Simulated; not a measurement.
Records of electronic-structure calculations.

### Phonon-limited resistivity of Mg(0001) film of 2 layers

The cell holds 2 atoms: 2 Mg. Cell: a = 3.082 Å, b = 3.082 Å, c = 29.032 Å, α = 90.0°, β = 90.0°, γ = 120.0°. It derives from Mg. Vacuum lies along c.

```
Mg
1.0
     3.08231    0.00000    0.00000
    -1.54115    2.66936    0.00000
     0.00000    0.00000   29.03227
Mg
2
Cartesian
  0.0000 1.7796 5.4700
  1.5412 0.8898 8.1461
```

| Quantity | Value |
| --- | --- |
| method | DFT PBEsol, scalar-relativistic, plane waves, PAW (and 1 further level or step) |
| program | unnamed code |
| settings of one run | cutoff 420 eV, 12×12×1 k-mesh, Methfessel-Paxton occupations, smearing width 0.2 eV, 24×24×1 scattering mesh, 6×6×1 q-mesh |
| cost | 9 runs, 16 min in all on 4 threads of Arm Neoverse V1, shared host (the runs of this entry) |
| notes | Values taken over the cell’s volume include its vacuum. The program’s warnings: eigensolver not converged and symmetry narrowed by fft grid. The structure is a hand-built model. By the run’s own test, which takes the component that moves most, the resistivity at 300 K moves by 10 % between its two finest scattering meshes, so it is not converged. In the run quoted no mode is imaginary at the wavevectors of the 6×6×1 mesh; wavevectors off that mesh are interpolated. Only scattering by harmonic phonons counts; impurities, grain boundaries and thermal expansion are left out. The structure was built by hand as an ordered model, and its stability against other phases was not tested. |
| run | PBEsol, q 6×6×1, k 12×12×1, scattering 24×24×1 |
| coupling constant λ | 0.387 |
| log mean phonon energy ħω_log | 13.1 meV |
| states at the Fermi level | 0.571 states/eV/spin/cell |
| sheet resistance at 300 K | 93.3 Ω per square |
| change between its two finest scattering meshes | λ 20 %, resistivity at 300 K 10 % |
| time of that run | 4.7 min |
| coupling λ by Gaussian sums at 0.2 eV, norm-conserving, cutoff 1143 eV, q 3×3×1, k 15×15×1 | 0.157 |

On the last rung that gave a resistivity at the base settings (q 6×6×1, k 12×12×1, scattering 24×24×1), Mg(0001) film of 2 layers has λ = 0.39 and a phonon-limited sheet resistance of 93.3 Ω per square at 300 K. In the last run that gave them, λ from the Gaussian sums still varies by a factor of 117 between widths of 0.1 and 0.4 eV; these sums hold few wavevectors and leave out the zone centre.

[Logs are printed without paths, hosts, clocks, repeated set-up lines and the standing remarks that a program may print on its own settings, such as how far it seeks lower states.]

[Hosts, paths, dates, database ids (printed as entryN), source tags and the programs' standing remarks are cut or masked in the printed files.]
